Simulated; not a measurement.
# The 1T-PtS2 bilayer (AA) under a gate

Wanted: Fermi level and gate voltage of the 1T-PtS2 bilayer (AA) as it is charged.

Method: plane-wave DFT, PBE-D3(BJ), built-in PAW.

### 1. The structure

The cell holds 6 atoms: 4 S and 2 Pt. Cell: a = 3.570 Å, b = 3.570 Å, c = 45.028 Å, α = 90.0°, β = 90.0°, γ = 120.0°. Regions: layer 1: 1T-PtS2, 3 atoms (2 S and 1 Pt); layer 2: 1T-PtS2, 3 atoms (2 S and 1 Pt). Vacuum lies along c.

### 2. Relaxing the slab

The starting cell is a guess, so the in-plane lattice and the atoms are relaxed first, with the slab cut off from its images along the normal.

The input, input.yaml:

```yaml
crystal:
  lattice:
    - [3.57, 0.0, 0.0]
    - [-1.785, 3.0917106915, 0.0]
    - [0.0, 0.0, 45.0281727883]
  atoms:
    - { symbol: S, position: [0.6666666667, 0.3333333333, 0.4219580503] }
    - { symbol: Pt, position: [0.0, 0.0, 0.4443227864] }
    - { symbol: S, position: [0.3333333333, 0.6666666667, 0.4666875224] }
    - { symbol: S, position: [0.6666666667, 0.3333333333, 0.5333124776] }
    - { symbol: Pt, position: [0.0, 0.0, 0.5556772136] }
    - { symbol: S, position: [0.3333333333, 0.6666666667, 0.5780419497] }
  periodic: [true, true, false]
kpoints:
  mp_grid: { grid: [12, 12, 1] }
hamiltonian:
  xc: pbe
  dispersion: d3bj
scf:
  occupations: { method: fermi_dirac, width: 0.05 }
  convergence: { dr2_threshold: 1.0e-09 }
relax:
  f_tol: 0.004
  max_steps: 90
  cell: {}
output:
  write_potential: true
  write_density: true
  volumetric_format: npy
```

Command:

```
$ dft run input.yaml --threads 4 --pin off --max-ram 16384MiB --backend cpu --events-out ev --progress --plain --runs-dir out
```

Numbers of over 12 decimals in the logs are rounded to 6 here.

The program printed:

```text
Warning: relax.cell: scf.convergence.dr2_threshold = 1e-9 eV is looser than the 2.06926043235e-10 eV advised for a relaxation that steers and ends on the stress (1e-10 eV for each atom of the cell: 6, times the square of relax.cell.stress_2d_tol = 0.05 N/m over 17.0 Å (the atoms' height at the walk's start and 5 Å past either face), 2.936e-2 GPa, over a crystal's default 0.05). What an SCF threshold leaves in a stress goes as its square root, and in the free energy as the threshold itself, and one threshold admits the most on a small cell: [figures from the program's tests cut] Set scf.convergence.dr2_threshold to 2.06926043235e-10 eV or tighter. [rest of the remark cut]
Engine: dft, aarch64-unknown-linux-gnu
Pseudopotentials: kind: paw
Pseudopotential: S, paw, valence charge 6, recommended cutoff 420 eV (normal), S.paw
Pseudopotential: Pt, paw, valence charge 18, recommended cutoff 420 eV (normal), Pt.paw
Functional definition: PBE
  parameter kappa = 0.804
  parameter beta = 0.066725
  exchange = pbe_x(kappa = kappa, mu = beta*pi^2/3)
  correlation = pbe_c(beta = beta)
Crystal: 6 atoms, lattice volume = 496.994 Å³
Basis set: ecut = 420 eV, 9541 PW (Γ), exchange–correlation on 48×48×640 points (8 copies of the dense FFT grid, shifted against one another)
Bands: 36, of which v1, the nominal top of the filled ones, is band 30 counted from 1 (29 counted from 0)
Symmetry: 12 space group operations
Space group: P-3m1 (ITA 164), of the structure as read, at distance tolerance 7.9e-5 Å
k-points: 19 of 144
Non-local potential: S, projectors of the file, l = 0: 2, l = 1: 2, l = 2: 2
Non-local potential: Pt, projectors of the file, l = 0: 3, l = 1: 2, l = 2: 2, l = 3: 1
PAW form: soft (Blöchl's): semilocal exchange-correlation on the pseudo side does not see the compensation charge
PAW one-centre angular grid: S, 110 points (default); XC on 64 Gauss nodes
PAW one-centre angular grid: Pt, 590 points (default); XC on 64 Gauss nodes
Initial density: superposition of atomic densities (neutral atoms: chi_scale 0, normalization atom), corrected by the library's trained network
Initial wavefunctions: pseudopotential atomic-orbital guess
Functional: x = pbe(κ = 0.804, μ = 0.219515), c = pbe(β = 0.066725)
SCF iter   1: F=—  HF=-28657.201654 eV  |F-HF|=—  |Δ(HF+E_count)|=         —  Δρ=2.17e-3  dr2=4.63e-2  ethr=1.77e-3  ⟨swp⟩=19.6  Hψ=5977  notcnv=0
preconditioner: auto → Resta (q_TF=auto, 1.918 Å⁻¹)  ε∞=2.4  [insulator: Δε(μ)=1.262 eV  Ē_g=9.336 eV  σ=0.050 eV  W_gap=1.00  n_scr=26 (ndim 8)  ℏωp=11.0 eV  f_vac=0.764  D(μ)=0.00/eV (n_scr^D=0)  ε∞_Penn≈2.4  vacuum switching on, ρ_ref=6.3e-3 e/Å³]
SCF iter   2: F=—  HF=-28657.191945 eV  |F-HF|=—  |Δ(HF+E_count)|=   9.71e-3  Δρ=1.15e-3  dr2=7.25e-3  ethr=7.72e-5  ⟨swp⟩=3.8  Hψ=1799  notcnv=0  defer=14
SCF iter   3: F=—  HF=-28657.191950 eV  |F-HF|=—  |Δ(HF+E_count)|=   4.79e-6  Δρ=5.44e-4  dr2=3.31e-3  ethr=1.21e-5  ⟨swp⟩=3.0  Hψ=1481  notcnv=0  defer=14
SCF iter   4: F=—  HF=-28657.191787 eV  |F-HF|=—  |Δ(HF+E_count)|=   1.63e-4  Δρ=2.27e-4  dr2=3.88e-4  ethr=5.52e-6  ⟨swp⟩=2.6  Hψ=1099  notcnv=0  defer=14
SCF iter   5: F=—  HF=-28657.191862 eV  |F-HF|=—  |Δ(HF+E_count)|=   7.50e-5  Δρ=1.28e-4  dr2=1.40e-4  ethr=6.46e-7  ⟨swp⟩=3.2  Hψ=1310  notcnv=0  defer=14
SCF iter   6: F=—  HF=-28657.191856 eV  |F-HF|=—  |Δ(HF+E_count)|=   6.77e-6  Δρ=3.37e-5  dr2=8.18e-6  ethr=2.33e-7  ⟨swp⟩=3.0  Hψ=1226  notcnv=0  defer=14
SCF iter   7: F=—  HF=-28657.191899 eV  |F-HF|=—  |Δ(HF+E_count)|=   4.36e-5  Δρ=7.54e-6  dr2=5.03e-7  ethr=1.36e-8  ⟨swp⟩=3.5  Hψ=1583  notcnv=0  defer=14
SCF iter   8: F=—  HF=-28657.192014 eV  |F-HF|=—  |Δ(HF+E_count)|=   1.15e-4  Δρ=2.41e-6  dr2=3.44e-8  ethr=8.39e-10  ⟨swp⟩=3.6  Hψ=1573  notcnv=0  defer=14
SCF iter   9: F=—  HF=-28657.192014 eV  |F-HF|=—  |Δ(HF+E_count)|=   3.63e-9  Δρ=4.57e-7  dr2=1.28e-9  ethr=5.74e-11  ⟨swp⟩=3.5  Hψ=1586  notcnv=0  defer=14
SCF iter  10: F=-28657.192014 eV  HF=-28657.192014 eV  |F-HF|=2.15e-10  |Δ(HF+E_count)|=  3.46e-10  Δρ=1.15e-7  dr2=4.26e-11  ethr=1.67e-12  ⟨swp⟩=12.4  Hψ=5995  notcnv=0
SCF 1 converged in 10 iterations: F = -28657.192014 eV  dr2 = 4.26e-11
  greatest PAW one-centre occupation: 1.000 electrons in one spin orbital (limit 2), on the Pt atom at site 4 (counted from 0), in its partial waves of l = 0
relax step   1: F+E_penalty+E_count = -28657.19201431 eV  Δ(F+E_penalty+E_count) = +0.000e0 eV  max|allowed force component| = 3.086e0 eV/Å  Δτ_max = 0.0000 Å  P = +19.442 N/m  Ω = 496.994 Å³  fix = [c, alpha, beta]  reactions: c +0.000 N/m  (10 SCF iters, accepted)
Crystal: 6 atoms, lattice volume = 500.470 Å³
Basis set: ecut = 420 eV, 9601 PW (Γ), exchange–correlation on 48×48×640 points (8 copies of the dense FFT grid, shifted against one another)
Initial density: handed on by an earlier stage of this run
Initial wavefunctions: those handed on with the density
iter 1 solved again at ethr=2.46e-4 eV; its pass at ethr=3.10e-3 eV (dr2=1.48e-1 eV) is discarded
SCF iter   1: F=—  HF=-28658.494776 eV  |F-HF|=—  |Δ(HF+E_count)|=         —  Δρ=7.74e-3  dr2=1.67e-1  ethr=2.46e-4  ⟨swp⟩=2.7  Hψ=5241  notcnv=0
eigensolver tolerance schedule calibrated: the retry pair's looser diagonalisation under-reported the residual by θ = 0.11 (0.10/decade); ethr = c·dr2/N_el runs at the constant in force after the calibration composes with the one it found (an armed cap, an earlier calibration), c = 9.4e-2
preconditioner: auto → Resta (q_TF=auto, 1.916 Å⁻¹)  ε∞=2.6  [insulator: Δε(μ)=0.850 eV  Ē_g=8.575 eV  σ=0.050 eV  W_gap=1.00  n_scr=26 (ndim 8)  ℏωp=11.0 eV  f_vac=0.757  D(μ)=0.00/eV (n_scr^D=0)  ε∞_Penn≈2.6  vacuum switching on, ρ_ref=5.3e-3 e/Å³]
SCF iter   2: F=—  HF=-28658.471317 eV  |F-HF|=—  |Δ(HF+E_count)|=   2.35e-2  Δρ=4.38e-3  dr2=7.16e-2  ethr=2.46e-4  ⟨swp⟩=2.7  Hψ=1184  notcnv=0
SCF iter   3: F=—  HF=-28658.467414 eV  |F-HF|=—  |Δ(HF+E_count)|=   3.90e-3  Δρ=2.26e-3  dr2=4.64e-2  ethr=1.12e-4  ⟨swp⟩=3.5  Hψ=1496  notcnv=0  defer=6
SCF iter   4: F=—  HF=-28658.464221 eV  |F-HF|=—  |Δ(HF+E_count)|=   3.19e-3  Δρ=9.10e-4  dr2=1.58e-2  ethr=7.25e-5  ⟨swp⟩=3.2  Hψ=1229  notcnv=0  defer=7
SCF iter   5: F=—  HF=-28658.462768 eV  |F-HF|=—  |Δ(HF+E_count)|=   1.45e-3  Δρ=3.56e-4  dr2=3.96e-4  ethr=2.47e-5  ⟨swp⟩=2.3  Hψ=1092  notcnv=0  defer=7
SCF iter   6: F=—  HF=-28658.462849 eV  |F-HF|=—  |Δ(HF+E_count)|=   8.12e-5  Δρ=1.40e-4  dr2=1.21e-4  ethr=6.19e-7  ⟨swp⟩=3.4  Hψ=1710  notcnv=0  defer=7
SCF iter   7: F=—  HF=-28658.462830 eV  |F-HF|=—  |Δ(HF+E_count)|=   1.99e-5  Δρ=5.93e-5  dr2=1.99e-5  ethr=1.89e-7  ⟨swp⟩=2.8  Hψ=1214  notcnv=0  defer=7
[...]
SCF iter   6: F=—  HF=-28658.503372 eV  |F-HF|=—  |Δ(HF+E_count)|=   6.22e-5  Δρ=1.70e-4  dr2=1.62e-4  ethr=1.43e-6  ⟨swp⟩=3.1  Hψ=1512  notcnv=0  defer=3
SCF iter   7: F=—  HF=-28658.503329 eV  |F-HF|=—  |Δ(HF+E_count)|=   4.30e-5  Δρ=3.91e-5  dr2=5.34e-6  ethr=2.70e-7  ⟨swp⟩=3.3  Hψ=1520  notcnv=0  defer=3
SCF iter   8: F=—  HF=-28658.503397 eV  |F-HF|=—  |Δ(HF+E_count)|=   6.80e-5  Δρ=1.38e-5  dr2=7.15e-7  ethr=8.90e-9  ⟨swp⟩=3.4  Hψ=1560  notcnv=0  defer=3
SCF iter   9: F=—  HF=-28658.503397 eV  |F-HF|=—  |Δ(HF+E_count)|=   2.95e-8  Δρ=3.11e-6  dr2=5.22e-8  ethr=1.19e-9  ⟨swp⟩=3.2  Hψ=1538  notcnv=0  defer=3
SCF iter  10: F=-28658.503397 eV  HF=-28658.503397 eV  |F-HF|=1.75e-10  |Δ(HF+E_count)|=  5.89e-10  Δρ=4.17e-7  dr2=8.80e-10  ethr=1.67e-12  ⟨swp⟩=11.3  Hψ=7220  notcnv=0
SCF 3 converged in 10 iterations: F = -28658.503397 eV  dr2 = 8.80e-10
relax step   3: F+E_penalty+E_count = -28658.50339739 eV  Δ(F+E_penalty+E_count) = -4.039e-2 eV  max|allowed force component| = 1.537e-1 eV/Å  Δτ_max = 0.1935 Å  P = +0.779 N/m  Ω = 491.467 Å³  energy of the carried Pulay correction = +3.028e-4 eV  fix = [c, alpha, beta]  reactions: c +0.000 N/m  (10 SCF iters, accepted)
[...]
relax step   4: F+E_penalty+E_count = -28658.50893697 eV  Δ(F+E_penalty+E_count) = -5.540e-3 eV  max|allowed force component| = 4.444e-2 eV/Å  Δτ_max = 0.0723 Å  P = +0.054 N/m  Ω = 494.108 Å³  energy of the carried Pulay correction = +1.577e-4 eV  fix = [c, alpha, beta]  reactions: c +0.000 N/m  (11 SCF iters, accepted)
[...]
relax step   5: F+E_penalty+E_count = -28658.50945750 eV  Δ(F+E_penalty+E_count) = -5.205e-4 eV  max|allowed force component| = 1.839e-2 eV/Å  Δτ_max = 0.0162 Å  P = +0.024 N/m  Ω = 494.127 Å³  energy of the carried Pulay correction = +1.567e-4 eV  fix = [c, alpha, beta]  reactions: c +0.000 N/m  (9 SCF iters, accepted)
[...]
relax step   6: F+E_penalty+E_count = -28658.50949497 eV  Δ(F+E_penalty+E_count) = -3.746e-5 eV  max|allowed force component| = 4.661e-4 eV/Å  Δτ_max = 0.0049 Å  P = -0.001 N/m  Ω = 494.249 Å³  energy of the carried Pulay correction = +1.499e-4 eV  fix = [c, alpha, beta]  reactions: c -0.000 N/m  (8 SCF iters, accepted)
Initial wavefunctions: pseudopotential atomic-orbital guess (no wavefunctions were taken with the density)
iter 1 solved again at ethr=9.77e-8 eV; its pass at ethr=3.10e-3 eV (dr2=5.86e-5 eV) is discarded
SCF iter   1: F=—  HF=-28658.509336 eV  |F-HF|=—  |Δ(HF+E_count)|=         —  Δρ=4.70e-6  dr2=1.90e-8  ethr=9.77e-8  ⟨swp⟩=6.5  Hψ=9040  notcnv=0
eigensolver tolerance schedule: the retry pair's looser diagonalisation over-reported the residual by 3091.41 of it (diagonalisation noise at 0.11 of the residual, at the tolerance the schedule requests for it); recorded, not acted on — ethr = c·dr2/N_el stays at c = 1.0e-1
preconditioner: auto → Resta (q_TF=auto, 1.920 Å⁻¹)  ε∞=2.7  [insulator: Δε(μ)=0.802 eV  Ē_g=8.543 eV  σ=0.050 eV  W_gap=1.00  n_scr=26 (ndim 8)  ℏωp=11.1 eV  f_vac=0.760  D(μ)=0.00/eV (n_scr^D=0)  ε∞_Penn≈2.7  vacuum switching on, ρ_ref=5.3e-3 e/Å³]
SCF iter   2: F=—  HF=-28658.509385 eV  |F-HF|=—  |Δ(HF+E_count)|=   4.90e-5  Δρ=2.27e-6  dr2=5.04e-9  ethr=3.16e-11  ⟨swp⟩=5.3  Hψ=2543  notcnv=0
SCF iter   3: F=—  HF=-28658.509385 eV  |F-HF|=—  |Δ(HF+E_count)|=   2.88e-9  Δρ=8.17e-7  dr2=1.08e-8  ethr=8.39e-12  ⟨swp⟩=2.6  Hψ=1340  notcnv=0
SCF iter   4: F=—  HF=-28658.509385 eV  |F-HF|=—  |Δ(HF+E_count)|=  7.20e-10  Δρ=3.21e-7  dr2=1.21e-9  ethr=8.39e-12  ⟨swp⟩=3.2  Hψ=1298  notcnv=0
SCF iter   5: F=-28658.509385 eV  HF=-28658.509385 eV  |F-HF|=8.00e-11  |Δ(HF+E_count)|=  7.28e-12  Δρ=1.02e-7  dr2=6.82e-11  ethr=1.67e-12  ⟨swp⟩=15.5  Hψ=5614  notcnv=0
SCF 7 converged in 5 iterations: F = -28658.509385 eV  dr2 = 6.82e-11
relax step   7: F+E_penalty+E_count = -28658.50938549 eV  Δ(F+E_penalty+E_count) = +1.095e-4 eV  max|allowed force component| = 4.678e-4 eV/Å  Δτ_max = 0.0000 Å  P = -0.009 N/m  Ω = 494.249 Å³  fix = [c, alpha, beta]  reactions: c -0.000 N/m  stress off target by 8.73e-3 N/m on what of the cell is left free  SCF on the basis re-selected at this cell (its energy is not comparable with the rows above)  (5 SCF iters)
basis re-selected at this cell: Δ(F+E_penalty+E_count) = +1.095e-4 eV, ΔP = -0.008 N/m vs the last step (what re-selecting the basis moved, of the pressure what is left beyond the Pulay correction that the steps carried, after the strain that the cell walked since its last selection, with what the two solves' SCF thresholds leave and, on support functions, any second-order correction that the steps lacked; it is no m [...]
WARN: The output density's exchange-correlation potential varies sharply where the density is thin. Do not read a vacuum level from v_tot or v_xc, or from such a field of the output density. On a cell that repeats whose density bears no net charge and no dipole along the vacuum's axis use v_es (v_loc + v_h of the components); under efield.dipole_correction with no amplitude use v_es + v_field, which holds any externa [...]
SCF converged after 5 iterations
Free energy (F): -28658.509385 eV
Harris-Foulkes:  -28658.509385 eV  (|F-HF|=8.00e-11)
Internal energy: -28658.509340 eV  (E = F + TS)
E sigma→0 (E₀):  -28658.509363 eV
Entropy (-TS):   -0.000045 eV (-0.008 meV/atom)
Fermi energy:    -5.135513 eV
--- Per-component energies (eV) ---
  E_band       = -1619.839527
  E_kinetic    = 1700.492269
  E_local      = -252544.401548  (includes V_loc(G=0)·N_el)
  E_nonlocal   = 510.493275
  E_hartree    = 125132.211745
  E_xc         = -911.975890
  E_vxc        = -955.497996  (∫ρ·V_xc dr)
  E_paw        = -21307.749292  (= ΣΔE_a)
  E_vpaw       = -595.351420  (= ΣTr[D̂ρ^β])
  E_aug_tail   = 0.000378  (compensation charges beyond the density's cutoff)
  E_ewald      = 118764.552050
  E_disp       = -2.132327  (pairwise vdW)
  E_smearing   = -0.000045  (= −TS)
  E_closure    = 0.000000  (closes the sum)
  Σ components = -28658.509385   (vs F -28658.509385, Δ=0.00e0)
--- Forces (eV/Å), atoms counted from 1 ---
  atom   1  S      0.00000000     0.00000000     0.00042835
  atom   2  Pt    -0.00000000    -0.00000000     0.00046784
  atom   3  S     -0.00000000    -0.00000000     0.00034356
  atom   4  S      0.00000000     0.00000000    -0.00034356
  atom   5  Pt     0.00000000     0.00000000    -0.00046784
  atom   6  S     -0.00000000    -0.00000000    -0.00042835
  max |Σ_I F_I| component: 5.42e-20 eV/Å
--- 2D stress c σ (N/m, compression-positive) ---
       -0.008726      -0.000000       0.000000
       -0.000000      -0.008726      -0.000000
        0.000000      -0.000000      -0.000000
  P = ½ c Tr σ = -0.0087 N/m
--- Band table (eV; the first three rows and the last of 19) ---
  k-point 0: bands = [... 26 lower, -6.8605, -6.6234, -6.6234, -5.7779, -3.4551, -3.4551, -2.9762, -2.9762, ... 2 higher]
  k-point 1: bands = [... 26 lower, -6.7483, -6.5795, -6.5285, -5.5557, -3.8276, -3.5886, -3.3923, -3.0698, ... 2 higher]
  k-point 2: bands = [... 26 lower, -6.6797, -6.5449, -6.4804, -5.6937, -4.2213, -4.0871, -3.8274, -3.2577, ... 2 higher]
  k-point 18: bands = [... 26 lower, -7.3542, -7.3542, -6.9876, -6.9876, -4.5550, -4.5550, -3.6397, -3.6397, ... 2 higher]
  the weakly bound empty levels are not read free of the cell's end (no_gap_told)
--- Relaxed structure (6 steps of the walk, 6 accepted, 1 SCFs on fresh bases) ---
  F+E_penalty+E_count = -28658.50938549 eV   max|allowed force component| = 4.678e-4 eV/Å   (the final SCF, on the basis selected at the relaxed cell)
  cell:  # Å, volume = 494.2492 Å³
    - [3.560127, 0.0, 0]
    - [-1.780063, 3.083160, 0]
    - [0, 0, 45.0281727883]
  atoms:
    - { symbol: S, position: [0.666667, 0.333333, 0.419724] }
    - { symbol: Pt, position: [0, 0, 0.447298] }
    - { symbol: S, position: [0.333333, 0.666667, 0.474167] }
    - { symbol: S, position: [0.666667, 0.333333, 0.525833] }
    - { symbol: Pt, position: [0, 0, 0.552702] }
    - { symbol: S, position: [0.333333, 0.666667, 0.580276] }
```

Wall time 50 s (4 threads of Arm Neoverse V1, shared host); peak memory 1 GiB; 3.2 min of CPU time.

Relaxation path:

| step | energy less that of the first step (eV) | largest force component (eV/Å) | volume (Å³) |
| --- | --- | --- | --- |
| 1 | 0.0000 | 3.0862 | 496.99 |
| 2 | -1.2710 | 0.4155 | 500.47 |
| 3 | -1.3114 | 0.1537 | 491.47 |
| 4 | -1.3169 | 0.0444 | 494.11 |
| 5 | -1.3174 | 0.0184 | 494.13 |
| 6 | -1.3175 | 0.0005 | 494.25 |
| 7* | -1.3174 | 0.0005 | 494.25 |

Relaxation steps marked * repeat the geometry before them on a plane-wave basis chosen anew for their cell, so energy and pressure can jump there.

Forces are held to the 12 operations that the run works with; a distortion that breaks them can't arise in this run.

| cell as run | before | after | change |
| --- | --- | --- | --- |
| a (Å) | 3.570 | 3.560 | -0.3 % |
| b (Å) | 3.570 | 3.560 | -0.3 % |

The atoms that moved most (Å, along periodic axes as changes of fractional coordinates times the final cell, across vacuum about the mean position):

| atom | dx | dy | dz | length |
| --- | --- | --- | --- | --- |
| S4 | 0.000 | 0.000 | -0.337 | 0.337 |
| S3 | 0.000 | 0.000 | 0.337 | 0.337 |
| Pt2 | 0.000 | 0.000 | 0.134 | 0.134 |
| Pt5 | 0.000 | 0.000 | -0.134 | 0.134 |
| S1 | 0.000 | 0.000 | -0.101 | 0.101 |
| S6 | 0.000 | 0.000 | 0.101 | 0.101 |

The relaxed structure:

```xyz
6
Lattice="3.5601 0.0000 0.0000 -1.7801 3.0832 0.0000 0.0000 0.0000 45.0282" Properties=species:S:1:pos:R:3
S     1.7801    1.0277   18.8994
Pt    0.0000    0.0000   20.1410
S     0.0000    2.0554   21.3509
S     1.7801    1.0277   23.6773
Pt    0.0000    0.0000   24.8872
S     0.0000    2.0554   26.1288
```

The lattice constant a goes from 3.570 to 3.560 Å.

(Continued in part 2 of 3.)

[Logs are printed without paths, hosts, clocks, repeated set-up lines and the standing remarks that a program may print on its own settings, such as how far it seeks lower states.]

[Hosts, paths, dates, database ids (printed as entryN), source tags and the programs' standing remarks are cut or masked in the printed files.]

[Maps of the electrostatic potential energy from the program leave out the sawtooth potential of an applied field or a dipole correction, so their vacuum need not be flat; planar profiles and work functions include it.]
